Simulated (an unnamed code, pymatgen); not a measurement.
# What cell gives these lines?

The list is the powder pattern of one crystalline phase, taken with X-rays of λ = 0.3372 Å. It contains Cd and Cu.

Simulated with pymatgen: kinematic powder X-ray diffraction, neutral independent atoms without anomalous dispersion, Lorentz-polarisation factor of an unpolarised beam without monochromator; isotropic B of 0.69 Å² (Cd) and 0.94 Å² (Cu). Listed are lines of intensity 2 or more between 2° and 19°.

```tsv
2θ (°)	d (Å)	I
5.073	3.8096	3.8
7.880	2.4537	100.0
9.052	2.1367	33.7
9.200	2.1022	16.1
12.814	1.5108	11.2
12.920	1.4985	21.8
15.061	1.2865	25.4
15.241	1.2714	12.2
15.798	1.2269	10.7
18.160	1.0683	3.1
```

**Task.** Index the lines, give the cell and say what the absences tell of the space group.

The lines index on tetragonal axes, where 1/d² = (h² + k²)/a² + l²/c². Least squares over the listed lines gives 1/a² = 0.054761 and 1/c² = 0.014142 Å⁻².

| 2θ (°) | 1/d² obs | hkl | 1/d² calc |
| --- | --- | --- | --- |
| 5.073 | 0.06890 | 101 | 0.06890 |
| 7.880 | 0.16609 | 112 | 0.16609 |
| 9.052 | 0.21906 | 200 | 0.21904 |
| 9.200 | 0.22627 | 004 | 0.22628 |
| 12.814 | 0.43806 | 220 | 0.43809 |
| 12.920 | 0.44531 | 204 | 0.44532 |
| 15.061 | 0.60421 | 312 | 0.60418 |
| 15.241 | 0.61865 | 116 | 0.61865 |
| 15.798 | 0.66440 | 224 | 0.66437 |
| 18.160 | 0.87614 | 400 | 0.87617 |

Cell: a = 4.273 Å, c = 8.409 Å; volume 153.6 Å³.

All indices obey h+k+l=2n, so the lattice is body-centred (I). The space group sets no further condition on zones or rows. Absences alone leave I4, I-4, I4/m, I422, I4mm, I-4m2, I-42m and I4/mmm; intensities must choose among them. The listed lines don't settle it: they also obey conditions that the true group lacks (for one, hk0: k=2n; hhl: 2h+l=4n), since the lines that break them are weak, overlapped or out of range. Groups such as I4_1/amd, I4_1md, I-42d, I4_1/a, I4_1 and I4_122, each with conditions of its own, can't be excluded from this list.

The lines alone don't give the cell's content. In the model, 2 formula units of Cd3Cu fill the cell, 19.2 Å³ a site, density 8.67 g/cm³.

The pattern was computed from this structure, Cd3Cu, I4/mmm (no. 139):

```
site  atom    x    y    z
  2b    Cd  1/2  1/2    0
  4d    Cd  1/2    0  1/4
  2a    Cu    0    0    0
```

The structure is made up (other elements in a known structure type) and was relaxed with DFT (PBE) in that symmetry; it need not be stable.

Measured cost of the runs behind these results (Cd3Cu), all on 4 threads of Arm Neoverse V2, shared host:

| program | run | level | atoms | k-mesh | cutoff | wall time |
| --- | --- | --- | --- | --- | --- | --- |
| pymatgen | X-ray powder pattern | – | – | – | – | 1.2 s |
| unnamed code | cell relaxation | PBE, spin-polarised | 4 | 9×9×9 | 420 eV | 50 s |

[Logs are printed without paths, hosts, clocks, repeated set-up lines and the standing remarks that a program may print on its own settings, such as how far it seeks lower states.]

[A formula made up here can match a known compound.]
